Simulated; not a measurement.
## Spin valve Cu(100) / 2 Ni(100) / 4 Cu(100) / 2 Ni(100) / Cu(100) and its spacer series

How do magnetoresistance and coupling change with the spacer in Cu(100) / 2 Ni(100) / 4 Cu(100) / 2 Ni(100) / Cu(100)?

Main program and level: unnamed code; plane-wave DFT, PBE, PAW files, collinear spin; ballistic transport by layer matching (Landauer), zero bias; PAW set soft_1.

## Step 1: The structure

The cell holds 18 atoms: 14 Cu and 4 Ni. Its edges and angles: a = 2.556 Å, b = 2.556 Å, c = 32.002 Å, α = 90.0°, β = 90.0°, γ = 90.0°. It derives from Cu and Ni. Regions: lead, 10 atoms (10 Cu); films, 8 atoms (4 Ni and 4 Cu). The structure is stacked along c, and the current runs across the ab planes.

## Step 2: Parallel, 4-layer spacer

Two magnetic films with parallel starting moments sit in the lead. A narrow smearing and a dense mesh are used since the coupling energy is a small difference of large numbers. Energies from -0.27 to 0.27 eV in steps of 0.036 eV cover the slope of the Fermi function at 300 K, so the program can form a conductance.

Input file input.yaml:

```yaml
crystal:
  lattice:
    - [2.5561627297, 0.0, 0.0]
    - [0.0, 2.5561627297, 0.0]
    - [0.0, 0.0, 32.0024972907]
  atoms:
    - { symbol: Cu, position: [0.0, 0.0, 0.0282396712] }
    - { symbol: Cu, position: [0.5, 0.5, 0.0847190135] }
    - { symbol: Cu, position: [0.0, 0.0, 0.1411983558] }
    - { symbol: Cu, position: [0.5, 0.5, 0.1976776982] }
    - { symbol: Cu, position: [0.0, 0.0, 0.2541570405] }
    - { symbol: Ni, position: [0.5, 0.5, 0.3085578626], spin: 1.0 }
    - { symbol: Ni, position: [0.0, 0.0, 0.3608801644], spin: 1.0 }
    - { symbol: Cu, position: [0.5, 0.5, 0.4152809865] }
    - { symbol: Cu, position: [0.0, 0.0, 0.4717603288] }
    - { symbol: Cu, position: [0.5, 0.5, 0.5282396712] }
    - { symbol: Cu, position: [0.0, 0.0, 0.5847190135] }
    - { symbol: Ni, position: [0.5, 0.5, 0.6391198356], spin: 1.0 }
    - { symbol: Ni, position: [0.0, 0.0, 0.6914421374], spin: 1.0 }
    - { symbol: Cu, position: [0.5, 0.5, 0.7458429595] }
    - { symbol: Cu, position: [0.0, 0.0, 0.8023223018] }
    - { symbol: Cu, position: [0.5, 0.5, 0.8588016442] }
    - { symbol: Cu, position: [0.0, 0.0, 0.9152809865] }
    - { symbol: Cu, position: [0.5, 0.5, 0.9717603288] }
magnetization:
  spin_polarized: true
kpoints:
  mp_grid: { grid: [16, 16, 1] }
hamiltonian:
  xc: pbe
  pseudopotentials: { kind: paw, paw: { folder: soft_1 } }
scf:
  occupations: { method: fermi_dirac, width: 0.05 }
output:
  transmission:
    leads: [[0, 1]]
    kmesh: [24, 24]
    e_range: [-0.27, 0.27]
    de: 0.036
  write_potential: true
  write_density: true
  volumetric_format: npy
```

Started as:

```bash
dft run input.yaml --threads 8 --pin off --max-ram 15360MiB --backend cpu --events-out ev --progress --plain --runs-dir out
```

Numbers of over 12 decimals in the logs are rounded to 6 here.

What it wrote:

```text
Engine: dft, x86_64-unknown-linux-gnu
Pseudopotentials: kind: paw
Pseudopotential: Cu, paw, valence charge 19, recommended cutoff 420 eV (normal), soft_1/Cu.paw
Pseudopotential: Ni, paw, valence charge 18, recommended cutoff 420 eV (normal), soft_1/Ni.paw
Functional definition: PBE
  parameter kappa = 0.804
  parameter beta = 0.066725
  exchange = pbe_x(kappa = kappa, mu = beta*pi^2/3)
  correlation = pbe_c(beta = beta)
Crystal: 18 atoms, lattice volume = 209.103 Å³
Basis set: ecut = 420 eV, 4103 PW (Γ)
Bands: 206, of which v1, the nominal top of the filled ones, is band 169 counted from 1 (168 counted from 0)
Symmetry: 16 space group operations
Space group: P4/nmm (ITA 129), of the structure as read, at distance tolerance 5.9e-5 Å
Magnetic group: BNS 129.411 (UNI 1071), of the structure as read, at distance tolerance 5.9e-5 Å
k-points: 45 of 256
Non-local potential: Cu, projectors of the file, l = 0: 3, l = 1: 2, l = 2: 3, l = 3: 1
Non-local potential: Ni, projectors of the file, l = 0: 3, l = 1: 2, l = 2: 3, l = 3: 1
PAW form: soft (Blöchl's): semilocal exchange-correlation on the pseudo side does not see the compensation charge
PAW one-centre angular grid: Cu, 590 points (default); XC on 64 Gauss nodes
PAW one-centre angular grid: Ni, 590 points (default); XC on 64 Gauss nodes
Initial density: superposition of atomic densities (chi_scale 0.1, normalization cell)
Starting moments: Σ|m| = 4 μB on 4 of 18 sites
Initial wavefunctions: pseudopotential atomic-orbital guess
Functional: x = pbe(κ = 0.804, μ = 0.219515), c = pbe(β = 0.066725)
SCF iter   1: F=—  HF=-116120.844349 eV  |F-HF|=—  |Δ(HF+E_count)|=         —  Δρ=1.78e-1 (↑1.57e-1 ↓1.78e-1)  dr2=3.64e2  dr2_m=6.60e0  M=0.312 μB ∫|m|=0.508 μB  β_m=0.30  ethr=3.10e-3  ⟨swp⟩=4.4  Hψ=56102  notcnv=0  defer=475
Mixer restart at iter 1: flushing history
preconditioner: auto → Kerker (q_TF=auto, 2.956 Å⁻¹)  [metal: Δε(μ)=0.002 eV  Ē_g=9.170 eV  σ=0.050 eV  W_gap=0.01  n_scr=98 (ndim 8)  ℏωp=35.8 eV  f_vac=0.000  D(μ)=12.50/eV (n_scr^D=124)]
spin=Collinear: Kerker preconditioning applied to the charge; magnetization (m = ρ↑ − ρ↓) channel mixes plain (no charge-response kernel on spin).
SCF iter   2: F=—  HF=-116114.798874 eV  |F-HF|=—  |Δ(HF+E_count)|=    6.05e0  Δρ=4.08e-2 (↑4.08e-2 ↓3.37e-2)  dr2=5.77e1  dr2_m=1.72e0  M=0.930 μB ∫|m|=1.091 μB  β_m=0.32  ethr=3.10e-3  ⟨swp⟩=2.6  Hψ=37795  notcnv=0  defer=2225
SCF iter   3: F=—  HF=-116112.582987 eV  |F-HF|=—  |Δ(HF+E_count)|=    2.22e0  Δρ=6.11e-2 (↑3.71e-2 ↓6.11e-2)  dr2=9.93e1  dr2_m=1.72e0  M=0.340 μB ∫|m|=0.463 μB  β_m=0.35  ethr=3.10e-3  ⟨swp⟩=2.0  Hψ=28107  notcnv=0  defer=2348
SCF iter   4: F=—  HF=-116111.578832 eV  |F-HF|=—  |Δ(HF+E_count)|=    1.00e0  Δρ=1.94e-2 (↑1.29e-2 ↓1.94e-2)  dr2=4.65e1  dr2_m=1.68e-1  M=0.145 μB ∫|m|=0.240 μB  β_m=0.36  ethr=3.10e-3  ⟨swp⟩=2.0  Hψ=22424  notcnv=0  defer=2350
SCF iter   5: F=—  HF=-116111.459096 eV  |F-HF|=—  |Δ(HF+E_count)|=   1.20e-1  Δρ=1.60e-2 (↑8.74e-3 ↓1.60e-2)  dr2=1.75e1  dr2_m=7.70e-2  M=0.157 μB ∫|m|=0.247 μB  β_m=0.34  ethr=3.10e-3  ⟨swp⟩=2.0  Hψ=21911  notcnv=0  defer=2380
SCF iter   6: F=—  HF=-116111.371222 eV  |F-HF|=—  |Δ(HF+E_count)|=   8.79e-2  Δρ=1.32e-2 (↑5.94e-3 ↓1.32e-2)  dr2=3.01e0  dr2_m=8.13e-2  M=0.794 μB ∫|m|=0.922 μB  β_m=0.34  ethr=3.10e-3  ⟨swp⟩=2.0  Hψ=19551  notcnv=0  defer=2380
SCF iter   7: F=—  HF=-116111.364700 eV  |F-HF|=—  |Δ(HF+E_count)|=   6.52e-3  Δρ=1.56e-2 (↑5.65e-3 ↓1.56e-2)  dr2=4.41e-1  dr2_m=2.05e-1  M=1.132 μB ∫|m|=1.293 μB  β_m=0.67  ethr=8.90e-4  ⟨swp⟩=2.0  Hψ=21889  notcnv=0  defer=2352
SCF iter   8: F=—  HF=-116111.398520 eV  |F-HF|=—  |Δ(HF+E_count)|=   3.38e-2  Δρ=8.53e-3 (↑7.18e-3 ↓8.53e-3)  dr2=1.52e0  dr2_m=3.78e-2  M=1.321 μB ∫|m|=1.554 μB  β_m=0.76  ethr=1.31e-4  ⟨swp⟩=2.1  Hψ=26122  notcnv=0  defer=2352
SCF iter   9: F=—  HF=-116111.369476 eV  |F-HF|=—  |Δ(HF+E_count)|=   2.90e-2  Δρ=6.05e-3 (↑6.05e-3 ↓5.01e-3)  dr2=1.40e-1  dr2_m=2.17e-2  M=1.519 μB ∫|m|=1.807 μB  β_m=0.53  ethr=1.31e-4  ⟨swp⟩=2.1  Hψ=27455  notcnv=0  defer=2352
[...]
SCF iter  14: F=—  HF=-116111.351718 eV  |F-HF|=—  |Δ(HF+E_count)|=   2.84e-5  Δρ=2.31e-4 (↑1.13e-4 ↓2.31e-4)  dr2=1.96e-4  dr2_m=1.41e-5  M=1.657 μB ∫|m|=1.995 μB  β_m=0.40  ethr=4.25e-7  ⟨swp⟩=2.0  Hψ=22470  notcnv=0  defer=2346
SCF iter  15: F=—  HF=-116111.351737 eV  |F-HF|=—  |Δ(HF+E_count)|=   1.82e-5  Δρ=8.20e-5 (↑6.40e-5 ↓8.20e-5)  dr2=3.28e-5  dr2_m=1.62e-6  M=1.658 μB ∫|m|=1.996 μB  β_m=0.50  ethr=5.80e-8  ⟨swp⟩=2.0  Hψ=24483  notcnv=0  defer=2346
SCF iter  16: F=—  HF=-116111.351746 eV  |F-HF|=—  |Δ(HF+E_count)|=   9.42e-6  Δρ=5.29e-5 (↑4.62e-5 ↓5.29e-5)  dr2=1.70e-5  dr2_m=8.20e-7  M=1.658 μB ∫|m|=1.996 μB  β_m=0.75  ethr=9.72e-9  ⟨swp⟩=2.0  Hψ=26313  notcnv=0  defer=2346
SCF iter  17: F=—  HF=-116111.351759 eV  |F-HF|=—  |Δ(HF+E_count)|=   1.28e-5  Δρ=8.05e-5 (↑6.93e-5 ↓8.05e-5)  dr2=9.24e-5  dr2_m=4.91e-7  M=1.660 μB ∫|m|=1.999 μB  β_m=0.78  ethr=5.04e-9  ⟨swp⟩=2.0  Hψ=27495  notcnv=0  defer=2346  recentre
SCF iter  18: F=—  HF=-116111.351768 eV  |F-HF|=—  |Δ(HF+E_count)|=   9.28e-6  Δρ=1.26e-4 (↑1.12e-4 ↓1.26e-4)  dr2=7.66e-5  dr2_m=1.39e-6  M=1.659 μB ∫|m|=1.997 μB  β_m=0.54  ethr=5.04e-9  ⟨swp⟩=2.0  Hψ=33646  notcnv=0  defer=2346
SCF iter  19: F=—  HF=-116111.351756 eV  |F-HF|=—  |Δ(HF+E_count)|=   1.23e-5  Δρ=3.29e-5 (↑3.21e-5 ↓3.29e-5)  dr2=8.46e-6  dr2_m=2.01e-8  M=1.658 μB ∫|m|=1.997 μB  β_m=0.40  ethr=5.04e-9  ⟨swp⟩=2.0  Hψ=33648  notcnv=0  defer=2346
SCF iter  20: F=—  HF=-116111.351755 eV  |F-HF|=—  |Δ(HF+E_count)|=   1.18e-6  Δρ=6.81e-6 (↑6.81e-6 ↓6.13e-6)  dr2=4.30e-7  dr2_m=5.28e-9  M=1.658 μB ∫|m|=1.997 μB  β_m=0.59  ethr=2.50e-9  ⟨swp⟩=2.0  Hψ=24788  notcnv=0  defer=2346
SCF iter  21: F=—  HF=-116111.351755 eV  |F-HF|=—  |Δ(HF+E_count)|=   8.83e-8  Δρ=4.83e-6 (↑4.66e-6 ↓4.83e-6)  dr2=3.22e-7  dr2_m=2.64e-9  M=1.658 μB ∫|m|=1.997 μB  β_m=0.58  ethr=1.27e-10  ⟨swp⟩=2.0  Hψ=27365  notcnv=0  defer=2346
SCF iter  22: F=—  HF=-116111.351755 eV  |F-HF|=—  |Δ(HF+E_count)|=   8.19e-9  Δρ=3.79e-6 (↑3.76e-6 ↓3.79e-6)  dr2=1.70e-7  dr2_m=3.36e-10  M=1.658 μB ∫|m|=1.997 μB  β_m=0.49  ethr=9.53e-11  ⟨swp⟩=2.0  Hψ=25990  notcnv=0  defer=2346
SCF iter  23: F=-116111.351755 eV  HF=-116111.351755 eV  |F-HF|=3.14e-8  |Δ(HF+E_count)|=   7.26e-9  Δρ=1.36e-6 (↑1.22e-6 ↓1.36e-6)  dr2=3.51e-8  dr2_m=4.86e-11  M=1.658 μB ∫|m|=1.997 μB  ethr=2.96e-11  ⟨swp⟩=8.6  Hψ=68214  notcnv=0
SCF 1 converged in 23 iterations: F = -116111.351755 eV  dr2 = 3.51e-8
  greatest PAW one-centre occupation: 1.001 electrons in one spin orbital (limit 2), on the Ni atom at site 11 (counted from 0), in its partial waves of l = 1
transmission: 879 of 8736 steps passed
transmission: 1755 of 8736 steps passed
[...]
transmission: 8736 of 8736 steps passed
SCF converged after 23 iterations
Magnetization: 1.6582 μB (169.8291 up, 168.1709 down)
Absolute magnetization: 2.0035 μB (∫|ρ↑−ρ↓|, with the PAW one-centre terms)
Spin contamination: 0.1049 ħ² per cell (⟨S²⟩ above its minimum at these occupations)
Per-site moments (μB) at R_I (Å): [(0.00138543, 1.054417), (0.00119502, 1.054417), (0.00122787, 1.054417), (-0.00228691, 1.054417), (0.00157334, 1.035197), (0.441571, 1.016354), (0.442847, 1.016354), (0.0015264, 1.035197), (-0.00219844, 1.054417), (-0.00219844, 1.054417), (0.0015264, 1.035197), (0.442847, 1.016354), (0.441571, 1.016354), (0.00157334, 1.035197), (-0.00228691, 1.054417), (0.00122787, 1.054417), (0.00119502, 1.054417), (0.00138543, 1.054417)]
Free energy (F): -116111.351755 eV
Harris-Foulkes:  -116111.351755 eV  (|F-HF|=3.14e-8)
Internal energy: -116111.243362 eV  (E = F + TS)
E sigma→0 (E₀):  -116111.297559 eV
Entropy (-TS):   -0.108392 eV (-6.022 meV/atom)
Fermi energy:    16.589977 eV
--- Per-component energies (eV) ---
  E_band       = -6300.291853
  E_kinetic    = 5022.975703
  E_local      = -74083.095132  (includes V_loc(G=0)·N_el)
  E_nonlocal   = 11984.944461
  E_hartree    = 32687.449769
  E_xc         = -1417.453232
  E_vxc        = -1829.835326  (∫ρ·V_xc dr)
  E_paw        = -32033.978359  (= ΣΔE_a)
  E_vpaw       = -12770.205676  (= ΣTr[D̂ρ^β])
  E_aug_tail   = 0.017835  (compensation charges beyond the density's cutoff)
  E_ewald      = -58272.104406
  E_smearing   = -0.108392  (= −TS)
  E_closure    = 0.000000  (closes the sum)
  Σ components = -116111.351755   (vs F -116111.351755, Δ=0.00e0)
--- Band table (eV; the first three rows and the last of 90) ---
  k-point 0 ↑: bands = [... 165 lower, 15.5097, 15.5927, 15.6891, 15.6892, 16.0679, 16.0679, 16.0739, 16.0739, ... 33 higher]
  k-point 1 ↑: bands = [... 165 lower, 15.5562, 15.6482, 15.6542, 15.6571, 15.8357, 15.9112, 16.0866, 16.0903, ... 33 higher]
  k-point 2 ↑: bands = [... 165 lower, 15.5472, 15.5741, 15.5802, 15.5895, 15.8969, 16.0270, 16.0968, 16.0984, ... 33 higher]
  k-point 44 ↓: bands = [... 165 lower, 18.6019, 18.6247, 18.6247, 19.6228, 19.6228, 19.6448, 19.6448, 20.8963, ... 33 higher]
--- Transmission ---
  basis      : 61 plane waves across, 48 finite elements along
  points     : 91, standing for a mesh of 24 x 24
  filling    : by the input's occupations and mesh, since the crystals that have channels conduct as metals do. If one of these is a semiconductor, that mesh has misplaced its level
  energies   : 16 from -0.270000 to 0.270000 eV about the Fermi level, 0.036000 eV apart; the leads are filled to 0.000000 eV, and channels, transmission and decay are at 0.018000 eV
  crystal 0  : Cu1, at the sites [0, 1], period 1.8075 Å, over 18.07 Å; its Hamiltonian steps by up to 3.8 meV
    offset         : up to 0.0000 Å between an atom of the period and one for which it stands
    filled         : 15.0 meV under the level at which it is neutral
    channels       : 9.114583e-1 up, 9.114583e-1 down
    conductance    : 1.0817e15 S/m² at 300 K; may be off by some 0.0 % by where its bands' edges are placed, 4.6 % from the k-mesh, 0.2 % from the distance to neutral
    slowest decay  : 0.0854 /Å at (0.4583, 0.3750)
  junction   : crystal 0 to crystal 0, 0.70 to 30.89 Å
    transmission   : 7.642976e-1 up, 5.131542e-1 down
    conductance    : 7.4327e14 S/m² at 300 K (7.4180e14 on every other point, 7.4535e14 on every other energy)
    error estimate : 0.3 % from the energy spacing and 0.0 % from band edges of the leads and from resonances (wavevectors taken as independent; lower de), 4.4 % from the k-mesh, 2.4 % from the steps of its leads' Hamiltonians or their offsets (lay more layers), 1.1 % from the distance to neutral
    resistance     : 2.9789e-4 Ω µm² beyond half of each lead's own
```

Elapsed: 3.2 min, on 8 threads of Intel Xeon at 2.70GHz, shared host; peak memory 3.8 GiB.

In the SCF lines HF is the Harris–Foulkes energy and dr2 the Hartree energy of the density residual, in eV; the loop may stop once dr2 is under the threshold and the program's other checks hold. Hψ counts applications of the Hamiltonian.

Numbers from this step:

| Property | Result |
| --- | --- |
| free energy | -116111.3518 eV |
| energy at zero smearing | -116111.2976 eV |
| Fermi energy | 16.59 eV |
| magnetization | 1.658 μB |
| absolute magnetization | 2.004 μB |
| cell area | 6.534 Å² |
| step of the lead's potential | 3.8 meV |
| ballistic conductance of the lead | 1.08e15 S/m² |
| estimated errors of the lead's conductance | 0, 4.6, 0.2 % (band edges, k-mesh, distance from neutral) |
| lead conductance per cell | 0.9122 G₀ |
| conductance of the junction | 7.43e14 S/m² |
| junction conductance per cell | 0.6268 G₀ |
| estimated errors of the junction's conductance | 0.3, 0, 4.4, 2.4, 1.1 % (energy step, band edges, k-mesh, leads' steps, distance from neutral) |
| area resistance that the stack adds (contact term taken off, spin by spin) | 0.2979 fΩ m² |

Per spin. Transmission, zone mean against energy, zero at the Fermi level:

```csv
energy (eV),T up,T down
-0.270,0.693,0.450
-0.234,0.700,0.429
-0.198,0.714,0.401
-0.162,0.704,0.429
-0.126,0.724,0.495
-0.090,0.730,0.488
-0.054,0.747,0.489
-0.018,0.759,0.480
0.018,0.764,0.513
0.054,0.772,0.517
0.090,0.770,0.597
0.126,0.782,0.626
0.162,0.790,0.652
0.198,0.793,0.658
0.234,0.787,0.676
0.270,0.804,0.681
```

Per spin. Table of open channels, zone mean, lead up = lead down by energy, zero at the Fermi level:

```csv
energy (eV),"open channels, zone mean, lead up = lead down"
-0.270,0.877
-0.234,0.863
-0.198,0.863
-0.162,0.891
-0.126,0.898
-0.090,0.898
-0.054,0.911
-0.018,0.911
0.018,0.911
0.054,0.911
0.090,0.925
0.126,0.939
0.162,0.939
0.198,0.939
0.234,0.939
0.270,0.939
```

Transmission over k1 and k2. At -0.0180 eV from the Fermi level (the log's summary may quote the solved energy on the other side of it), spin up.

Ten even steps from '0' (0.00) to '9' (1.00):
```
000000000049794000000000
001986693999999939668910
009999999999999999999990
008999999999999999999980
006999999999999999999960
006999999999999999999960
009999999999999999999990
003999999999999999999930
009999999999999999999990
049999999999999999999994
099999999999999999999999
079999999999999999999997
099999999999999999999999
049999999999999999999994
009999999999999999999990
003999999999999999999930
009999999999999999999990
006999999999999999999960
006999999999999999999960
008999999999999999999980
009999999999999999999990
001986693999999939668910
000000000049794000000000
000000000000000000000000
```
Columns: k1 (b1) from -0.5 to 0.458; rows upwards: k2 (b2) from -0.5 to 0.458.

Open channels over k1 and k2. At -0.0180 eV from the Fermi level (the log's summary may quote the solved energy on the other side of it), spin up.

Ten even steps from '0' (0.00) to '9' (2.00):
```
000055555555555555555000
005555555555555555555550
005555555555555555555550
055555555555555555555555
055555555555555555555555
055555555555555555555555
055555555555555555555555
955555555555555555555555
955555555555555555555555
055555555555555555555555
055555555555555555555555
055555555555555555555555
055555555555555555555555
055555555555555555555555
955555555555555555555555
955555555555555555555555
055555555555555555555555
055555555555555555555555
055555555555555555555555
055555555555555555555555
005555555555555555555550
005555555555555555555550
000055555555555555555000
000000009900000990000000
```
Columns: k1 (b1) from -0.5 to 0.458; rows upwards: k2 (b2) from -0.5 to 0.458.

The lead's potential steps by 3.8 meV from period to period, small in itself. The program estimates the junction's conductance to 4.4 % from the k-mesh, 1.1 % from the leads' distance from neutral and 2.4 % from their steps.

By hand: 1/G − 1/G_lead = 1/0.7433 − 1/1.082 = 0.421 fΩ m² with G in 10¹⁵ S/m²; the program, which takes the two spins apart, gives 0.298.

(Continued in part 2 of 3.)

[Logs are printed without paths, hosts, clocks, repeated set-up lines and the standing remarks that a program may print on its own settings, such as how far it seeks lower states.]

[Hosts, paths, dates, database ids (printed as entryN), source tags and the programs' standing remarks are cut or masked in the printed files.]
